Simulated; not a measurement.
## InSe/InSe (GaSe type bilayer): band gap by G0W0 on PBEsol

How far does one-shot GW move the PBEsol gap of InSe/InSe (GaSe type bilayer)?

Calculated with an electronic-structure code; PBEsol, then G0W0 on it, plane waves, PAW.

### 1. Starting point

The cell holds 8 atoms: 4 In and 4 Se. Cell: a = 4.090 Å, b = 4.090 Å, c = 54.800 Å, α = 90.0°, β = 90.0°, γ = 120.0°. It derives from In1Se1. Regions: layer 1 (InSe), 4 atoms (2 In and 2 Se); layer 2 (InSe), 4 atoms (2 In and 2 Se). Vacuum lies along c.

Coordinates:

```cif
data_structure
_symmetry_space_group_name_H-M 'P 1'
_symmetry_Int_Tables_number 1
_cell_length_a 4.0900
_cell_length_b 4.0900
_cell_length_c 54.8000
_cell_angle_alpha 90.000
_cell_angle_beta 90.000
_cell_angle_gamma 120.000
_cell_volume 793.89
loop_
_atom_site_label
_atom_site_type_symbol
_atom_site_fract_x
_atom_site_fract_y
_atom_site_fract_z
_atom_site_occupancy
In1 In 0.33333 0.66667 0.44854 1
In2 In 0.33333 0.66667 0.39708 1
Se3 Se 0.66667 0.33333 0.47172 1
Se4 Se 0.66667 0.33333 0.37391 1
In5 In 0.66667 0.33333 0.60292 1
In6 In 0.66667 0.33333 0.55146 1
Se7 Se 0.00000 0.00000 0.62609 1
Se8 Se 0.00000 0.00000 0.52828 1
```

The start is a generated structure, not a measured one. At the settings of the band run the largest force is still 0.06 eV/Å. The Coulomb interaction is cut off across the vacuum.

The logs state that the PAW files were generated under PBE.

### 2. Relaxation

The structure is relaxed first.

This step: DFT, PBEsol-D3(BJ), plane waves, PAW; PAW set soft_1.

The input, input.yaml:

```yaml
crystal:
  lattice:
    - [4.09, 0.0, 0.0]
    - [-2.045, 3.5420439015, 0.0]
    - [0.0, 0.0, 54.8]
  atoms:
    - { symbol: In, position: [0.3333333333, 0.6666666667, 0.448540146] }
    - { symbol: In, position: [0.3333333333, 0.6666666667, 0.3970802919] }
    - { symbol: Se, position: [0.6666666667, 0.3333333333, 0.4717153284] }
    - { symbol: Se, position: [0.6666666667, 0.3333333333, 0.3739051095] }
    - { symbol: In, position: [0.6666666667, 0.3333333333, 0.6029197081] }
    - { symbol: In, position: [0.6666666667, 0.3333333333, 0.551459854] }
    - { symbol: Se, position: [0.0, 0.0, 0.6260948905] }
    - { symbol: Se, position: [0.0, 0.0, 0.5282846716] }
  periodic: [true, true, false]
kpoints:
  mp_grid: { grid: [6, 6, 1] }
hamiltonian:
  xc: pbesol
  dispersion: d3bj
  pseudopotentials: { kind: paw, paw: { folder: soft_1 }, xc_functional: pbe }
scf:
  occupations: { method: fermi_dirac, width: 0.02 }
relax:
  f_tol: 0.01
  max_steps: 100
  cell: {}
```

Run with:

```bash
$ dft run input.yaml --threads 2 --pin off --max-ram 92160MiB --backend cuda --events-out ev --progress --plain --runs-dir out --devices 1 --max-vram 13GiB
```

Numbers of over 12 decimals in the logs are rounded to 6 here.

Output:

```text
GPUs: using 1 of 1 available (devices: 1).
Engine: dft, x86_64-unknown-linux-gnu
Pseudopotentials: kind: paw
Pseudopotential: In, paw, valence charge 13, recommended cutoff 420 eV (normal), soft_1/In.paw
Pseudopotential: Se, paw, valence charge 16, recommended cutoff 420 eV (normal), soft_1/Se.paw
Functional definition: PBEsol
  exchange = pbesol_x
  correlation = pbesol_c
device memory: the entry about to start is reckoned to put 4.2 GiB on a device that reports 48.3 GiB free (of which the cap on the GPU budget leaves the run 13.0 GiB)
GPU FFT provider: cuFFT
GPU libraries: cuBLAS 13.8.2, cuFFT 12.4.0, cuSOLVER 12.3.4
Crystal: 8 atoms, lattice volume = 793.885 Å³
Basis set: ecut = 420 eV, 15423 PW (Γ), exchange–correlation on 60×60×750 points (8 copies of the dense FFT grid, shifted against one another)
Bands: 70, of which v1, the nominal top of the filled ones, is band 58 counted from 1 (57 counted from 0)
Symmetry: 6 space group operations
Space group: P3m1 (ITA 156), of the structure as read, at distance tolerance 9.3e-5 Å
k-points: 7 of 36 (time reversal used)
Non-local potential: In, projectors of the file, l = 0: 2, l = 1: 2, l = 2: 2, l = 3: 1
Non-local potential: Se, projectors of the file, l = 0: 2, l = 1: 2, l = 2: 3, l = 3: 1
PAW form: soft (Blöchl's): semilocal exchange-correlation on the pseudo side does not see the compensation charge
PAW frozen core: In, regenerated for the run's functional, and the local potential with it (the file was generated under x = pbe(κ = 0.804, μ = 0.219515), c = pbe(β = 0.066725))
PAW frozen core: Se, regenerated for the run's functional, and the local potential with it (the file was generated under x = pbe(κ = 0.804, μ = 0.219515), c = pbe(β = 0.066725))
PAW one-centre angular grid: In, 590 points (default); XC on 64 Gauss nodes
PAW one-centre angular grid: Se, 590 points (default); XC on 64 Gauss nodes
Initial density: superposition of atomic densities (neutral atoms: chi_scale 0, normalization atom)
Initial wavefunctions: pseudopotential atomic-orbital guess
GPU buffer pool allocated for 337500 grid points (all kernels)
GPU transforms: local potential and band sums: pruned to the plane-wave sphere, on 27×27×375
Functional: x = pbesol(κ = 0.804, μ = 0.123457), c = pbesol(β = 0.046)
SCF iter   1: F=—  HF=-43805.286442 eV  |F-HF|=—  |Δ(HF+E_count)|=         —  Δρ=1.54e-2  dr2=3.61e0  ethr=3.10e-3  ⟨swp⟩=10.7  Hψ=2434  notcnv=0  defer=2
preconditioner: auto → Resta (q_TF=auto, 1.980 Å⁻¹)  ε∞=1.7  [insulator: Δε(μ)=1.029 eV  Ē_g=13.388 eV  σ=0.020 eV  W_gap=1.00  n_scr=124 (ndim 8)  ℏωp=11.5 eV  f_vac=0.682  D(μ)=0.00/eV (n_scr^D=0)  ε∞_Penn≈1.7  vacuum switching on, ρ_ref=1.3e-2 e/Å³]
SCF iter   2: F=—  HF=-43804.489969 eV  |F-HF|=—  |Δ(HF+E_count)|=   7.96e-1  Δρ=7.81e-3  dr2=1.00e0  ethr=3.10e-3  ⟨swp⟩=4.6  Hψ=915  notcnv=0  defer=50
SCF iter   3: F=—  HF=-43804.364896 eV  |F-HF|=—  |Δ(HF+E_count)|=   1.25e-1  Δρ=4.43e-3  dr2=2.35e-1  ethr=8.63e-4  ⟨swp⟩=3.6  Hψ=806  notcnv=0  defer=48
SCF iter   4: F=—  HF=-43804.339061 eV  |F-HF|=—  |Δ(HF+E_count)|=   2.58e-2  Δρ=1.86e-3  dr2=3.71e-2  ethr=2.02e-4  ⟨swp⟩=3.0  Hψ=767  notcnv=0  defer=48
SCF iter   5: F=—  HF=-43804.340765 eV  |F-HF|=—  |Δ(HF+E_count)|=   1.70e-3  Δρ=7.71e-4  dr2=5.72e-2  ethr=3.20e-5  ⟨swp⟩=3.4  Hψ=764  notcnv=0  defer=48
SCF iter   6: F=—  HF=-43804.335536 eV  |F-HF|=—  |Δ(HF+E_count)|=   5.23e-3  Δρ=2.64e-4  dr2=6.00e-4  ethr=3.20e-5  ⟨swp⟩=2.1  Hψ=586  notcnv=0  defer=48
SCF iter   7: F=—  HF=-43804.335512 eV  |F-HF|=—  |Δ(HF+E_count)|=   2.38e-5  Δρ=1.42e-4  dr2=6.37e-4  ethr=5.17e-7  ⟨swp⟩=3.0  Hψ=1052  notcnv=0  defer=48
SCF iter   8: F=—  HF=-43804.335684 eV  |F-HF|=—  |Δ(HF+E_count)|=   1.72e-4  Δρ=9.51e-5  dr2=5.29e-4  ethr=5.17e-7  ⟨swp⟩=2.3  Hψ=596  notcnv=0  defer=48
SCF iter   9: F=—  HF=-43804.335770 eV  |F-HF|=—  |Δ(HF+E_count)|=   8.60e-5  Δρ=4.11e-5  dr2=4.86e-5  ethr=4.56e-7  ⟨swp⟩=1.9  Hψ=502  notcnv=0  defer=48
SCF iter  10: F=—  HF=-43804.335897 eV  |F-HF|=—  |Δ(HF+E_count)|=   1.28e-4  Δρ=1.25e-5  dr2=2.60e-6  ethr=4.19e-8  ⟨swp⟩=2.9  Hψ=848  notcnv=0  defer=48
SCF iter  11: F=—  HF=-43804.335898 eV  |F-HF|=—  |Δ(HF+E_count)|=   2.94e-7  Δρ=4.92e-6  dr2=1.16e-6  ethr=2.24e-9  ⟨swp⟩=2.7  Hψ=894  notcnv=0  defer=48
SCF iter  12: F=—  HF=-43804.335898 eV  |F-HF|=—  |Δ(HF+E_count)|=   8.91e-8  Δρ=2.51e-6  dr2=1.37e-7  ethr=9.98e-10  ⟨swp⟩=2.6  Hψ=733  notcnv=0  defer=48
SCF iter  13: F=-43804.335898 eV  HF=-43804.335898 eV  |F-HF|=2.36e-9  |Δ(HF+E_count)|=   7.29e-9  Δρ=1.11e-6  dr2=1.04e-8  ethr=8.62e-11  ⟨swp⟩=5.3  Hψ=1856  notcnv=0
SCF 1 converged in 13 iterations: F = -43804.335898 eV  dr2 = 1.04e-8
  greatest PAW one-centre occupation: 1.000 electrons in one spin orbital (limit 2), on the Se atom at site 2 (counted from 0), in its partial waves of l = 2
relax step   1: F+E_penalty+E_count = -43804.33589755 eV  Δ(F+E_penalty+E_count) = +0.000e0 eV  max|allowed force component| = 3.095e-1 eV/Å  Δτ_max = 0.0000 Å  P = -5.889 N/m  Ω = 793.885 Å³  fix = [c, alpha, beta]  reactions: c +0.000 N/m  (13 SCF iters, dr2 threshold 1.00e-7 eV, accepted)
[...]
relax step   2: F+E_penalty+E_count = -43804.47569927 eV  Δ(F+E_penalty+E_count) = -1.398e-1 eV  max|allowed force component| = 3.239e-1 eV/Å  Δτ_max = 0.1912 Å  P = +0.512 N/m  Ω = 748.649 Å³  energy of the carried Pulay correction = +1.272e-3 eV  fix = [c, alpha, beta]  reactions: c +0.000 N/m  (10 SCF iters, dr2 threshold 8.00e-7 eV, accepted)
[...]
relax step   3: F+E_penalty+E_count = -43804.54853972 eV  Δ(F+E_penalty+E_count) = -7.284e-2 eV  max|allowed force component| = 1.830e-1 eV/Å  Δτ_max = 0.1917 Å  P = -0.067 N/m  Ω = 736.594 Å³  energy of the carried Pulay correction = +1.632e-3 eV  fix = [c, alpha, beta]  reactions: c -0.000 N/m  (9 SCF iters, dr2 threshold 8.00e-7 eV, accepted)
[...]
relax step   4: F+E_penalty+E_count = -43804.55314775 eV  Δ(F+E_penalty+E_count) = -4.608e-3 eV  max|allowed force component| = 6.849e-2 eV/Å  Δτ_max = 0.0967 Å  P = -0.418 N/m  Ω = 751.046 Å³  energy of the carried Pulay correction = +1.201e-3 eV  fix = [c, alpha, beta]  reactions: c -0.000 N/m  (9 SCF iters, dr2 threshold 8.00e-7 eV, accepted)
[...]
relax step   5: F+E_penalty+E_count = -43804.55736122 eV  Δ(F+E_penalty+E_count) = -4.213e-3 eV  max|allowed force component| = 1.084e-2 eV/Å  Δτ_max = 0.0684 Å  P = -0.114 N/m  Ω = 743.736 Å³  energy of the carried Pulay correction = +1.417e-3 eV  fix = [c, alpha, beta]  reactions: c -0.000 N/m  (10 SCF iters, dr2 threshold 2.93e-7 eV, accepted)
[...]
relax step   6: F+E_penalty+E_count = -43804.55766116 eV  Δ(F+E_penalty+E_count) = -2.999e-4 eV  max|allowed force component| = 2.967e-3 eV/Å  Δτ_max = 0.0113 Å  P = -0.016 N/m  Ω = 743.150 Å³  energy of the carried Pulay correction = +1.435e-3 eV  fix = [c, alpha, beta]  reactions: c -0.000 N/m  (10 SCF iters, dr2 threshold 7.35e-9 eV, accepted)
[...]
relax step   7: F+E_penalty+E_count = -43804.55630917 eV  Δ(F+E_penalty+E_count) = +1.352e-3 eV  max|allowed force component| = 2.875e-3 eV/Å  Δτ_max = 0.0000 Å  P = -0.020 N/m  Ω = 743.150 Å³  fix = [c, alpha, beta]  reactions: c -0.000 N/m  stress off target by 2.03e-2 N/m on what of the cell is left free  SCF on the basis re-selected at this cell (its energy is not comparable with the rows above)  (9 SCF iters)
basis re-selected at this cell: Δ(F+E_penalty+E_count) = +1.352e-3 eV, ΔP = -0.004 N/m vs the last step (what re-selecting the basis moved, of the pressure what is left beyond the Pulay correction that the steps carried, after the strain that the cell walked since its last selection, with what the two solves' SCF thresholds leave and, on support functions, any second-order correction that the steps lacked; it is no measure of the basis error at this ecutwfc). The dense FFT grid was sized anew with the basis: this SCF ran on 27×27×375 points, the steps before it on 30×30×375, so part of this shift can come from that change (see relax.cell in the input reference). [rest of the remark cut]
SCF converged after 9 iterations
Free energy (F): -43804.556309 eV
Harris-Foulkes:  -43804.556309 eV  (|F-HF|=4.66e-10)
Internal energy: -43804.556309 eV  (E = F + TS)
E sigma→0 (E₀):  -43804.556309 eV
Fermi energy:    -5.037541 eV
--- Per-component energies (eV) ---
  E_band       = -3277.556970
  E_kinetic    = 1320.145924
  E_local      = -767551.163167  (includes V_loc(G=0)·N_el)
  E_nonlocal   = -96.646375
  E_hartree    = 382818.583811
  E_xc         = -904.812168
  E_vxc        = -719.485249  (∫ρ·V_xc dr)
  E_paw        = -24898.024831  (= ΣΔE_a)
  E_vpaw       = -1867.574370  (= ΣTr[D̂ρ^β])
  E_aug_tail   = -0.000910  (compensation charges beyond the density's cutoff)
  E_ewald      = 365504.441599
  E_disp       = -2.057614  (pairwise vdW)
  E_core_change = 4.977421  (= ΣΔE_core)
  E_smearing   = -0.000000  (= −TS)
  E_closure    = 0.000000  (closes the sum)
  Σ components = -43804.556309   (vs F -43804.556309, Δ=0.00e0)
--- Forces (eV/Å), atoms counted from 1 ---
  atom   1  In     0.00000000    -0.00000000    -0.00243897
  atom   2  In     0.00000000    -0.00000000     0.00123750
  atom   3  Se     0.00000000     0.00000000     0.00244995
  atom   4  Se     0.00000000     0.00000000     0.00287506
  atom   5  In    -0.00000000    -0.00000000    -0.00082670
  atom   6  In     0.00000000    -0.00000000     0.00238654
  atom   7  Se    -0.00000000     0.00000000    -0.00284898
  atom   8  Se    -0.00000000     0.00000000    -0.00283422
  max |Σ_I F_I| component: 1.76e-7 eV/Å
--- 2D stress c σ (N/m, compression-positive) ---
       -0.020303       0.000000      -0.000000
       -0.000000      -0.020303      -0.000000
       -0.000000      -0.000000      -0.000000
  P = ½ c Tr σ = -0.0203 N/m
--- Band table (eV; the first three rows and the last of 7) ---
  k-point 0: bands = [... 54 lower, -6.3407, -6.2689, -6.2689, -5.6995, -4.4681, -3.6734, -3.0619, -2.9438, ... 8 higher]
  k-point 1: bands = [... 54 lower, -6.6504, -6.5258, -6.2196, -5.6430, -3.3846, -3.1226, -2.4537, -2.3439, ... 8 higher]
  k-point 2: bands = [... 54 lower, -7.1688, -6.9995, -6.4937, -6.2923, -3.7210, -3.4768, -3.2798, -3.0240, ... 8 higher]
  k-point 6: bands = [... 54 lower, -7.4942, -7.3386, -7.1524, -6.9216, -3.6496, -3.5263, -2.7707, -2.7267, ... 8 higher]
  ° read free of the cell's end (the report's vacuum.weakly_bound_levels)
--- Relaxed structure (6 steps of the walk, 6 accepted, 1 SCFs on fresh bases) ---
  F+E_penalty+E_count = -43804.55630917 eV   max|allowed force component| = 2.875e-3 eV/Å   (the final SCF, on the basis selected at the relaxed cell)
  cell:  # Å, volume = 743.1496 Å³
    - [3.957150, -9.83286035888511e-18, 0]
    - [-1.978575, 3.426993, 0]
    - [0, 0, 54.8]
  atoms:
    - { symbol: In, position: [0.333333, 0.666667, 0.451298] }
    - { symbol: In, position: [0.333333, 0.666667, 0.401076] }
    - { symbol: Se, position: [0.666667, 0.333333, 0.474849] }
    - { symbol: Se, position: [0.666667, 0.333333, 0.377423] }
    - { symbol: In, position: [0.666667, 0.333333, 0.598934] }
    - { symbol: In, position: [0.666667, 0.333333, 0.548708] }
    - { symbol: Se, position: [-2.312964634743449e-17, -1.850371707600889e-17, 0.622585] }
    - { symbol: Se, position: [-2.312964634743449e-17, -1.850371707600889e-17, 0.525127] }
```

The job ended after 27 s (1 × NVIDIA H100 80GB HBM3 (shared by 6 runs) with 2 threads of AMD EPYC 7R13 (Zen 3), shared host; peak memory 1.1 GiB).

Step by step:

```tsv
step	energy less that of the first step (eV)	largest force component (eV/Å)	volume (Å³)
1	0.0000	0.3095	793.89
2	-0.1398	0.3239	748.65
3	-0.2126	0.1830	736.59
4	-0.2173	0.0685	751.05
5	-0.2215	0.0108	743.74
6	-0.2218	0.0030	743.15
7*	-0.2204	0.0029	743.15
```

Relaxation steps marked * repeat the geometry before them on a plane-wave basis chosen anew for their cell, so energy and pressure can jump there.

Forces are held to the 6 operations that the run works with; a distortion that breaks them can't arise in this run.

```tsv
cell as run	before	after	change
a (Å)	4.090	3.957	-3.2 %
b (Å)	4.090	3.957	-3.2 %
```

The atoms that moved most (Å, along periodic axes as changes of fractional coordinates times the final cell, across vacuum about the mean position):

```tsv
atom	dx	dy	dz	length
In2	0.000	0.000	0.219	0.219
In5	0.000	0.000	-0.218	0.218
Se4	0.000	0.000	0.193	0.193
Se7	0.000	0.000	-0.192	0.192
Se8	0.000	0.000	-0.173	0.173
Se3	0.000	0.000	0.172	0.172
In1	0.000	0.000	0.151	0.151
In6	0.000	0.000	-0.151	0.151
```

The program's warnings for this run: band table not solved further.

[end of part 1 of 3]

[Paths, hosts, dates, memory and timing lines, banners, echoed tables and standing remarks are left out of the program output.]

[Logs are printed without paths, hosts, clocks, repeated set-up lines and the standing remarks that a program may print on its own settings, such as how far it seeks lower states.]

[Runs of the session that timed out or met a known fault of the program may be left out.]

[Cells called generated may have been cut or substituted from an entry of the Crystallography Open Database or the Materials Project.]

[Hosts, paths, dates, database ids (printed as entryN), source tags and the programs' standing remarks are cut or masked in the printed files.]
